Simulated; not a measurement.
Entries from a set of simulations; values are calculated unless marked as measured.

```cif
data_baznb
_symmetry_space_group_name_H-M 'P-6m2'
_symmetry_Int_Tables_number 187
_cell_length_a 3.8987
_cell_length_b 3.8987
_cell_length_c 4.9309
_cell_angle_alpha 90.000
_cell_angle_beta 90.000
_cell_angle_gamma 120.000
_cell_volume 64.91
loop_
_atom_site_label
_atom_site_type_symbol
_atom_site_symmetry_multiplicity
_atom_site_Wyckoff_symbol
_atom_site_fract_x
_atom_site_fract_y
_atom_site_fract_z
_atom_site_occupancy
Ba1 Ba 1 a 0.00000 0.00000 0.00000 1
B1 B 1 d 0.33333 0.66667 0.50000 1
Zn1 Zn 1 f 0.66667 0.33333 0.50000 1
_calc_subject 'Phonon-limited resistivity of BaZnB in the AlB2 type'
_calc_method 'DFT PBE, scalar-relativistic, plane waves, PAW; PAW set soft_1'
_calc_program 'unnamed code'
_calc_settings_of_one_run 'cutoff 420 eV, 6×6×4 k-mesh, Methfessel-Paxton occupations, smearing width 0.2 eV, 8×8×8 scattering mesh, electron occupations off, 2×2×2 q-mesh, PAW set soft 1'
_calc_cost '7 runs, 4.2 min in all on 4 threads of Arm Neoverse V1, shared host (the runs of this entry)'
_calc_notes 'The structure was built from a prototype and need not be the compound’s stable phase. The resistivity is not converged: the component that moves most changes by 99 % between the two finest meshes at 300 K. The structure is a hand-built model. A finer rung stopped at an imaginary mode of its scattering step, so the stability of the lattice, and with it these numbers, is not settled. At 800 K the mean free path from ρℓ/ρ falls to about 0.62 nm in the direction where it is shortest, a few atomic spacings, where real metals begin to saturate below the Boltzmann values. In the run quoted no mode is imaginary at the wavevectors of the 2×2×2 mesh; another run of the session found or stopped at an imaginary mode. Only scattering by harmonic phonons counts; impurities, grain boundaries and thermal expansion are left out. The structure was built by hand as an ordered model, and its stability against other phases was not tested.'
_calc_run 'PBE, q 2×2×2, k 6×6×4, scattering 8×8×8'
_calc_coupling_constant_lambda '0.698'
_calc_log_mean_phonon_energy_omega_log '12.8 meV'
_calc_states_at_the_fermi_level '1.06 states/eV/spin/cell'
_calc_resistivity_at_300_k '44.9, 44.9, 127 μΩ cm (xx, yy, zz)'
_calc_drude_plasma_energy '4.75, 4.75, 2.52 eV (xx, yy, zz)'
_calc_resistivity_times_mean_free_path '13.0, 13.0, 22.9 × 10⁻¹⁶ Ω m² (xx, yy, zz)'
_calc_hall_coefficient_at_300_k '4.2, 4.2, 18 (field along x, y, z) × 10⁻¹¹ m³/C'
_calc_change_between_its_two_finest_scattering_meshes 'λ 7 %, resistivity at 300 K 99 %'
_calc_time_of_that_run '72 s'
```

[Logs are printed without paths, hosts, clocks, repeated set-up lines and the standing remarks that a program may print on its own settings, such as how far it seeks lower states.]

[Hosts, paths, dates, database ids (printed as entryN), source tags and the programs' standing remarks are cut or masked in the printed files.]
